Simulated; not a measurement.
Entries from a set of simulations; values are calculated unless marked as measured.

```
! title: Structural relaxation of hcp Mg, size series (36 atoms)
! method: Kohn-Sham DFT, revPBE, PAW (set soft_2), plane waves
! program: unnamed code
! settings of one run: cutoff 420 eV, 2×2×2 k-mesh, Methfessel-Paxton occupations, smearing width 0.15 eV
! cost: 3 runs, 5.2 min in all on 4 threads of Arm Neoverse V1, shared host (the runs of this entry)
! notes: 10 levels are partly filled, by over 2 % (on the run’s k-points), as in a metal.
! energy change in the relaxation: -9.916 meV/atom
! r.m.s. displacement: 0.084 Å
! largest displacement: 0.125 Å
! free energy per atom: -1925.8109 eV/atom
! density: 1.712 g/cm³
! pressure: -0.01909 GPa
! r.m.s. force component: 0.00052 eV/Å
! wall time of the 3 DFT runs: 5.2 min
CELL_PARAMETERS angstrom
9.46695 0.01229 0.00010
-4.72283 8.51164 0.00045
0.00011 0.00062 10.52452
ATOMIC_POSITIONS crystal
Mg 0.00011 0.00098 0.00018
Mg 0.10869 0.21720 0.25019
Mg 0.00013 0.00100 0.50017
Mg 0.10866 0.21717 0.75020
Mg 0.00012 0.33431 0.00019
Mg 0.10867 0.55052 0.25018
Mg 0.00014 0.33434 0.50020
Mg 0.10868 0.55053 0.75021
Mg 0.00011 0.66769 0.00017
Mg 0.10871 0.88387 0.25019
Mg 0.00009 0.66764 0.50018
Mg 0.10870 0.88387 0.75018
Mg 0.33344 0.00098 0.00013
Mg 0.44201 0.21718 0.25013
Mg 0.33347 0.00101 0.50014
Mg 0.44203 0.21721 0.75014
Mg 0.33349 0.33435 0.00013
Mg 0.44201 0.55054 0.25015
Mg 0.33344 0.33430 0.50012
Mg 0.44200 0.55053 0.75014
Mg 0.33344 0.66767 0.00014
Mg 0.44203 0.88386 0.25016
Mg 0.33343 0.66765 0.50013
Mg 0.44202 0.88384 0.75014
Mg 0.66680 0.00101 0.00019
Mg 0.77535 0.21719 0.25018
Mg 0.66678 0.00097 0.50017
Mg 0.77534 0.21718 0.75016
Mg 0.66681 0.33433 0.00019
Mg 0.77534 0.55054 0.25014
Mg 0.66679 0.33432 0.50017
Mg 0.77531 0.55050 0.75014
Mg 0.66675 0.66764 0.00016
Mg 0.77536 0.88385 0.25014
Mg 0.66677 0.66766 0.50017
Mg 0.77537 0.88386 0.75014
```

[Logs are printed without paths, hosts, clocks, repeated set-up lines and the standing remarks that a program may print on its own settings, such as how far it seeks lower states.]

[Hosts, paths, dates, database ids (printed as entryN), source tags and the programs' standing remarks are cut or masked in the printed files.]
